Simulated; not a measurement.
# MgO (001) on TiC(001): work function and capacitance, part 3 of 6

Wanted: Δφ, ε and EOT of MgO (001) on TiC(001).

Plane-wave DFT, LDA, built-in PAW.

So far, work function, upper face (eV): step 2 (the bare metal) 4.72; step 3 (10 atoms, units 1) 3.13.

## (6) Field on, atoms free, 10 atoms, units 1, field 0.1 V/Å

Now the atoms may follow the field. A weak field makes forces of meV/Å to tens of meV/Å, so the force tolerance is set well below the usual one.

Input file input.yaml:

```yaml
crystal:
  lattice:
    - [2.97691955, 0.0, 0.0]
    - [0.0, 2.97691955, 0.0]
    - [0.0, 0.0, 27.0156870949]
  atoms:
    - { symbol: Ti, position: [0.5, 0.5, 0.333139778] }
    - { symbol: C, position: [0.0, 0.0, 0.333139778] }
    - { symbol: Ti, position: [0.0, 0.0, 0.4151006411] }
    - { symbol: C, position: [0.5, 0.5, 0.4151006411] }
    - { symbol: Ti, position: [0.5, 0.5, 0.493916598] }
    - { symbol: C, position: [0.0, 0.0, 0.4940927165] }
    - { symbol: Ti, position: [0.0, 0.0, 0.573007651] }
    - { symbol: C, position: [0.5, 0.5, 0.5733781216] }
    - { symbol: Mg, position: [0.5, 0.5, 0.6543941462] }
    - { symbol: O, position: [0.0, 0.0, 0.6559651632] }
kpoints:
  mp_grid: { grid: [12, 12, 1] }
hamiltonian:
  xc: lda
scf:
  occupations: { method: fermi_dirac, width: 0.1 }
  convergence: { dr2_threshold: 1.0e-10 }
efield:
  axis: 3
  dipole_correction: true
  ramp_position: 0.97
  ramp_width: 0.06
  amplitude: 0.1
relax:
  f_tol: 0.001
  max_steps: 60
  constraints: [{ sites: [0, 1, 2, 3] }]
output:
  write_potential: true
  write_density: true
  volumetric_format: npy
```

On the command line:

```bash
dft run input.yaml --threads 8 --pin off --max-ram 12288MiB --backend cpu --events-out ev --progress --plain --runs-dir out
```

Numbers of over 12 decimals in the logs are rounded to 6 here.

Log:

```text
[...]
Crystal: 10 atoms, lattice volume = 239.414 Å³
Basis set: ecut = 420 eV, 4543 PW (Γ)
Bands: 50, of which v1, the nominal top of the filled ones, is band 40 counted from 1 (39 counted from 0)
Symmetry: 8 space group operations
[...]
k-points: 28 of 144
[...]
SCF iter   1: F=—  HF=-13251.185081 eV  |F-HF|=—  |Δ(HF+E_count)|=         —  Δρ=1.26e-1  dr2=5.54e1  ethr=3.10e-3  p=0.058 e·Å  D=4.42e-2 V/Å  ΔV_dip=-1.19 eV  dr2_dipole=1.27e-1  V_vac-E_F(+/−)=11.69/10.41 eV  ⟨swp⟩=6.4  Hψ=6175  notcnv=0  defer=2
[...]
SCF iter  17: F=-13238.268346 eV  HF=-13238.268346 eV  |F-HF|=3.64e-11  |Δ(HF+E_count)|=  1.58e-10  Δρ=6.78e-8  dr2=9.42e-12  ethr=1.00e-12  p=0.115 e·Å  D=8.67e-2 V/Å  ΔV_dip=-2.34 eV  dr2_dipole=6.74e-13  V_vac-E_F(+/−)=3.83/3.70 eV  ⟨swp⟩=8.6  Hψ=7658  notcnv=0
SCF 1 converged in 17 iterations: F = -13238.268346 eV  dr2 = 9.42e-12
[...]
relax step   1: F+E_penalty+E_count = -13238.26834559 eV  Δ(F+E_penalty+E_count) = +0.000e0 eV  max|allowed force component| = 4.640e-2 eV/Å  Δτ_max = 0.0000 Å  (17 SCF iters, accepted)
[...]
SCF iter   7: F=-13238.268456 eV  HF=-13238.268456 eV  |F-HF|=9.09e-12  |Δ(HF+E_count)|=   1.32e-9  Δρ=1.57e-7  dr2=5.01e-11  ethr=1.00e-12  p=0.117 e·Å  D=8.82e-2 V/Å  ΔV_dip=-2.38 eV  dr2_dipole=2.62e-13  V_vac-E_F(+/−)=3.79/3.70 eV  ⟨swp⟩=8.9  Hψ=8352  notcnv=0
SCF 2 converged in 7 iterations: F = -13238.268456 eV  dr2 = 5.01e-11
relax step   2: F+E_penalty+E_count = -13238.26845612 eV  Δ(F+E_penalty+E_count) = -1.105e-4 eV  max|allowed force component| = 1.794e-2 eV/Å  Δτ_max = 0.0028 Å  (7 SCF iters, accepted)
SCF iter   1: F=—  HF=-13238.268470 eV  |F-HF|=—  |Δ(HF+E_count)|=         —  Δρ=4.70e-5  dr2=3.23e-5  ethr=3.40e-7  p=0.117 e·Å  D=8.82e-2 V/Å  ΔV_dip=-2.38 eV  dr2_dipole=1.49e-5  V_vac-E_F(+/−)=3.79/3.69 eV  ⟨swp⟩=3.3  Hψ=2441  notcnv=0  defer=21
[...]
SCF iter   7: F=-13238.268467 eV  HF=-13238.268467 eV  |F-HF|=9.28e-11  |Δ(HF+E_count)|=  1.62e-10  Δρ=7.77e-8  dr2=1.13e-11  ethr=1.00e-12  p=0.117 e·Å  D=8.85e-2 V/Å  ΔV_dip=-2.39 eV  dr2_dipole=8.28e-14  V_vac-E_F(+/−)=3.78/3.70 eV  ⟨swp⟩=8.0  Hψ=7390  notcnv=0
SCF 3 converged in 7 iterations: F = -13238.268467 eV  dr2 = 1.13e-11
relax step   3: F+E_penalty+E_count = -13238.26846679 eV  Δ(F+E_penalty+E_count) = -1.068e-5 eV  max|allowed force component| = 3.015e-3 eV/Å  Δτ_max = 0.0007 Å  (7 SCF iters, accepted)
SCF iter   1: F=—  HF=-13238.268459 eV  |F-HF|=—  |Δ(HF+E_count)|=         —  Δρ=1.50e-5  dr2=9.83e-7  ethr=5.54e-8  p=0.117 e·Å  D=8.85e-2 V/Å  ΔV_dip=-2.39 eV  dr2_dipole=1.24e-7  V_vac-E_F(+/−)=3.78/3.70 eV  ⟨swp⟩=2.4  Hψ=2215  notcnv=0  defer=21
[...]
SCF iter   6: F=-13238.268468 eV  HF=-13238.268468 eV  |F-HF|=2.00e-11  |Δ(HF+E_count)|=  2.18e-11  Δρ=6.94e-8  dr2=1.09e-11  ethr=1.00e-12  p=0.117 e·Å  D=8.86e-2 V/Å  ΔV_dip=-2.39 eV  dr2_dipole=4.94e-13  V_vac-E_F(+/−)=3.78/3.70 eV  ⟨swp⟩=8.1  Hψ=7564  notcnv=0
SCF 4 converged in 6 iterations: F = -13238.268468 eV  dr2 = 1.09e-11
relax step   4: F+E_penalty+E_count = -13238.26846771 eV  Δ(F+E_penalty+E_count) = -9.205e-7 eV  max|allowed force component| = 9.129e-4 eV/Å  Δτ_max = 0.0003 Å  (6 SCF iters, accepted)
[...]
the search or the solves at the SCF's close seem to have found levels that the self-consistency loop had missed (the run counts 2). By its estimate they hold under 1e-12 electrons; where the run keeps them, the occupations were computed again with them
[...]
SCF converged after 6 iterations
Free energy (F): -13238.268468 eV
[...]
Internal energy: -13238.224000 eV  (E = F + TS)
E sigma→0 (E₀):  -13238.246234 eV
Entropy (-TS):   -0.044468 eV (-4.447 meV/atom)
Fermi energy:    3.449079 eV
Dipole field:    D = 0.088563 V/Å  (p = 0.117177 e·Å, saw-weighted, corrected)
Work function:   not extracted (applied field tilts the vacuum); planar V_es + V_field profile in the machine report
[...]
--- Forces (eV/Å), atoms counted from 1 ---
  atom   1  Ti     0.00000000     0.00000000     1.88059731
  atom   2  C     -0.00000000    -0.00000000    -0.75998604
  atom   3  Ti    -0.00000000     0.00000000    -0.22490067
  atom   4  C     -0.00000000     0.00000000    -0.89603960
  atom   5  Ti    -0.00000000    -0.00000000    -0.00019853
  atom   6  C     -0.00000000     0.00000000    -0.00016504
  atom   7  Ti     0.00000000    -0.00000000     0.00015437
  atom   8  C      0.00000000    -0.00000000     0.00084321
  atom   9  Mg    -0.00000000     0.00000000    -0.00091286
  atom  10  O      0.00000000     0.00000000     0.00012101
  max |Σ_I F_I| component: 4.87e-4 eV/Å
--- Band table (eV; the first three rows and the last of 28) ---
  k-point 0: bands = [... 36 lower, 3.4525, 3.5103, 3.5103, 3.8221, 3.9567, 3.9567, 4.6961, 5.0073, ... 6 higher]
  k-point 1: bands = [... 36 lower, 3.1394, 3.3532, 3.6066, 3.8306, 3.9861, 4.1175, 4.1885, 4.6801, ... 6 higher]
  k-point 2: bands = [... 36 lower, 2.5243, 2.6105, 2.8132, 3.0755, 4.4273, 4.5369, 4.6052, 4.9273, ... 6 higher]
  k-point 27: bands = [... 36 lower, 2.7221, 2.7221, 2.8024, 3.1437, 3.1437, 3.5558, 4.9508, 4.9508, ... 6 higher]
--- Relaxed structure (4 steps of the walk, 4 accepted, 0 SCFs on fresh bases) ---
  F+E_penalty+E_count = -13238.26846771 eV   max|allowed force component| = 9.129e-4 eV/Å
  atoms:
    - { symbol: Ti, position: [0.5, 0.5, 0.333140] }
    - { symbol: C, position: [0.0, 0.0, 0.333140] }
    - { symbol: Ti, position: [0.0, 0.0, 0.415101] }
    - { symbol: C, position: [0.5, 0.5, 0.415101] }
    - { symbol: Ti, position: [0.5, 0.5, 0.493930] }
    - { symbol: C, position: [0, 0, 0.494079] }
    - { symbol: Ti, position: [0, 0.0, 0.573046] }
    - { symbol: C, position: [0.5, 0.5, 0.573364] }
    - { symbol: Mg, position: [0.5, 0.5, 0.654422] }
    - { symbol: O, position: [-2.4093672222644803e-19, 0.0, 0.655829] }
```

The job ended after 18 s (8 threads of Arm Neoverse V2, shared host; peak memory 0.92 GiB).

Hardly anything moved in the relaxation; the energy changed by under 0.2 meV an atom.

This step gave:

```
energy at zero smearing : -13238.2462 eV
dipole along the normal : 0.1172 e·Å
```

The relaxation took 4 steps and lowered the energy by 1.2e-4 eV; the largest force on the free atoms ends at 9.1e-4 eV/Å.

The dipole is 0.117 e·Å.

## (7) Relaxing in the field, 10 atoms, units 1, field -0.1 V/Å

The opposite sign, again from the field-free geometry; the difference of the two cancels what relaxes without a field.

Edit input.yaml of step 6 so:

```diff
@@ -28,3 +28,3 @@
   ramp_width: 0.06
-  amplitude: 0.1
+  amplitude: -0.1
 relax:
```

Log:

```text
[...]
Crystal: 10 atoms, lattice volume = 239.414 Å³
Basis set: ecut = 420 eV, 4543 PW (Γ)
Bands: 50, of which v1, the nominal top of the filled ones, is band 40 counted from 1 (39 counted from 0)
Symmetry: 8 space group operations
[...]
k-points: 28 of 144
[...]
SCF iter   1: F=—  HF=-13251.186823 eV  |F-HF|=—  |Δ(HF+E_count)|=         —  Δρ=1.26e-1  dr2=5.54e1  ethr=3.10e-3  p=-0.058 e·Å  D=-4.42e-2 V/Å  ΔV_dip=1.19 eV  dr2_dipole=8.59e-2  V_vac-E_F(+/−)=10.37/11.65 eV  ⟨swp⟩=6.4  Hψ=6174  notcnv=0  defer=2
[...]
SCF iter  17: F=-13238.256284 eV  HF=-13238.256284 eV  |F-HF|=1.42e-10  |Δ(HF+E_count)|=  6.48e-10  Δρ=1.47e-7  dr2=4.77e-11  ethr=1.00e-12  p=0.006 e·Å  D=4.43e-3 V/Å  ΔV_dip=-0.12 eV  dr2_dipole=2.31e-12  V_vac-E_F(+/−)=2.39/4.98 eV  ⟨swp⟩=7.0  Hψ=8875  notcnv=0
SCF 1 converged in 17 iterations: F = -13238.256284 eV  dr2 = 4.77e-11
[...]
relax step   1: F+E_penalty+E_count = -13238.25628446 eV  Δ(F+E_penalty+E_count) = +0.000e0 eV  max|allowed force component| = 4.603e-2 eV/Å  Δτ_max = 0.0000 Å  (17 SCF iters, accepted)
[...]
SCF iter   7: F=-13238.256393 eV  HF=-13238.256393 eV  |F-HF|=7.64e-11  |Δ(HF+E_count)|=   1.24e-9  Δρ=1.65e-7  dr2=5.69e-11  ethr=1.00e-12  p=0.004 e·Å  D=3.01e-3 V/Å  ΔV_dip=-0.08 eV  dr2_dipole=5.03e-14  V_vac-E_F(+/−)=2.42/4.98 eV  ⟨swp⟩=9.1  Hψ=8386  notcnv=0
SCF 2 converged in 7 iterations: F = -13238.256393 eV  dr2 = 5.69e-11
relax step   2: F+E_penalty+E_count = -13238.25639301 eV  Δ(F+E_penalty+E_count) = -1.085e-4 eV  max|allowed force component| = 1.749e-2 eV/Å  Δτ_max = 0.0028 Å  (7 SCF iters, accepted)
SCF iter   1: F=—  HF=-13238.256397 eV  |F-HF|=—  |Δ(HF+E_count)|=         —  Δρ=4.68e-5  dr2=3.14e-5  ethr=3.54e-7  p=0.004 e·Å  D=3.01e-3 V/Å  ΔV_dip=-0.08 eV  dr2_dipole=1.42e-5  V_vac-E_F(+/−)=2.43/4.98 eV  ⟨swp⟩=2.9  Hψ=2351  notcnv=0  defer=20
[...]
SCF iter   7: F=-13238.256404 eV  HF=-13238.256404 eV  |F-HF|=1.36e-10  |Δ(HF+E_count)|=  2.06e-10  Δρ=7.69e-8  dr2=1.19e-11  ethr=1.00e-12  p=0.004 e·Å  D=2.66e-3 V/Å  ΔV_dip=-0.07 eV  dr2_dipole=1.03e-13  V_vac-E_F(+/−)=2.43/4.98 eV  ⟨swp⟩=8.0  Hψ=7604  notcnv=0
SCF 3 converged in 7 iterations: F = -13238.256404 eV  dr2 = 1.19e-11
relax step   3: F+E_penalty+E_count = -13238.25640351 eV  Δ(F+E_penalty+E_count) = -1.051e-5 eV  max|allowed force component| = 2.985e-3 eV/Å  Δτ_max = 0.0007 Å  (7 SCF iters, accepted)
SCF iter   1: F=—  HF=-13238.256404 eV  |F-HF|=—  |Δ(HF+E_count)|=         —  Δρ=1.53e-5  dr2=1.04e-6  ethr=5.33e-8  p=0.004 e·Å  D=2.66e-3 V/Å  ΔV_dip=-0.07 eV  dr2_dipole=1.38e-7  V_vac-E_F(+/−)=2.43/4.98 eV  ⟨swp⟩=2.2  Hψ=2200  notcnv=0  defer=20
[...]
SCF iter   6: F=-13238.256404 eV  HF=-13238.256404 eV  |F-HF|=2.36e-11  |Δ(HF+E_count)|=  2.73e-11  Δρ=7.29e-8  dr2=1.32e-11  ethr=1.00e-12  p=0.003 e·Å  D=2.62e-3 V/Å  ΔV_dip=-0.07 eV  dr2_dipole=5.30e-13  V_vac-E_F(+/−)=2.44/4.98 eV  ⟨swp⟩=8.2  Hψ=7722  notcnv=0
SCF 4 converged in 6 iterations: F = -13238.256404 eV  dr2 = 1.32e-11
relax step   4: F+E_penalty+E_count = -13238.25640443 eV  Δ(F+E_penalty+E_count) = -9.156e-7 eV  max|allowed force component| = 9.015e-4 eV/Å  Δτ_max = 0.0003 Å  (6 SCF iters, accepted)
[...]
SCF converged after 6 iterations
Free energy (F): -13238.256404 eV
[...]
Internal energy: -13238.211927 eV  (E = F + TS)
E sigma→0 (E₀):  -13238.234165 eV
Entropy (-TS):   -0.044478 eV (-4.448 meV/atom)
Fermi energy:    3.471592 eV
Dipole field:    D = 0.002620 V/Å  (p = 0.003466 e·Å, saw-weighted, corrected)
Work function:   not extracted (applied field tilts the vacuum); planar V_es + V_field profile in the machine report
[...]
--- Forces (eV/Å), atoms counted from 1 ---
  atom   1  Ti     0.00000000     0.00000000     1.85181203
  atom   2  C     -0.00000000    -0.00000000    -0.73208507
  atom   3  Ti    -0.00000000     0.00000000    -0.23967937
  atom   4  C     -0.00000000     0.00000000    -0.88050538
  atom   5  Ti     0.00000000    -0.00000000     0.00011912
  atom   6  C      0.00000000     0.00000000     0.00024126
  atom   7  Ti    -0.00000000    -0.00000000    -0.00017965
  atom   8  C     -0.00000000    -0.00000000    -0.00079258
  atom   9  Mg     0.00000000     0.00000000     0.00090154
  atom  10  O     -0.00000000     0.00000000    -0.00014284
  max |Σ_I F_I| component: 3.11e-4 eV/Å
--- Band table (eV; the first three rows and the last of 28) ---
  k-point 0: bands = [... 36 lower, 3.4742, 3.5327, 3.5327, 3.8464, 3.9836, 3.9836, 4.6655, 5.0219, ... 6 higher]
  k-point 1: bands = [... 36 lower, 3.1618, 3.3753, 3.6326, 3.8528, 4.0083, 4.1406, 4.2190, 4.6724, ... 6 higher]
  k-point 2: bands = [... 36 lower, 2.5495, 2.6280, 2.8365, 3.1027, 4.4495, 4.5637, 4.6414, 4.9246, ... 6 higher]
  k-point 27: bands = [... 36 lower, 2.7350, 2.7350, 2.8223, 3.1658, 3.1658, 3.5894, 4.9786, 4.9786, ... 6 higher]
--- Relaxed structure (4 steps of the walk, 4 accepted, 0 SCFs on fresh bases) ---
  F+E_penalty+E_count = -13238.25640443 eV   max|allowed force component| = 9.015e-4 eV/Å
  atoms:
    - { symbol: Ti, position: [0.5, 0.5, 0.333140] }
    - { symbol: C, position: [0.0, 0.0, 0.333140] }
    - { symbol: Ti, position: [0.0, 0.0, 0.415101] }
    - { symbol: C, position: [0.5, 0.5, 0.415101] }
    - { symbol: Ti, position: [0.5, 0.5, 0.493904] }
    - { symbol: C, position: [0, 0, 0.494104] }
    - { symbol: Ti, position: [0, 0.0, 0.572972] }
    - { symbol: C, position: [0.5, 0.5, 0.573394] }
    - { symbol: Mg, position: [0.5, 0.5, 0.654368] }
    - { symbol: O, position: [2.483062794050075e-19, 0.0, 0.656106] }
```

Wall time 18 s (8 threads); peak memory 0.92 GiB; 2.2 min of CPU time.

Hardly anything moved in the relaxation; the energy changed by under 0.2 meV an atom.

Numbers from this step:

- energy at zero smearing: -13238.2342 eV
- dipole along the normal: 0.003466 e·Å

The relaxation took 4 steps and lowered the energy by 1.2e-4 eV; the largest force on the free atoms ends at 9.0e-4 eV/Å.

The dipole is 0.00347 e·Å.

(Part 3 of 6 ends here.)

[Logs are printed without paths, hosts, clocks, repeated set-up lines and the standing remarks that a program may print on its own settings, such as how far it seeks lower states.]

[Hosts, paths, dates, database ids (printed as entryN), source tags and the programs' standing remarks are cut or masked in the printed files.]

[Maps of the electrostatic potential energy from the program leave out the sawtooth potential of an applied field or a dipole correction, so their vacuum need not be flat; planar profiles and work functions include it.]
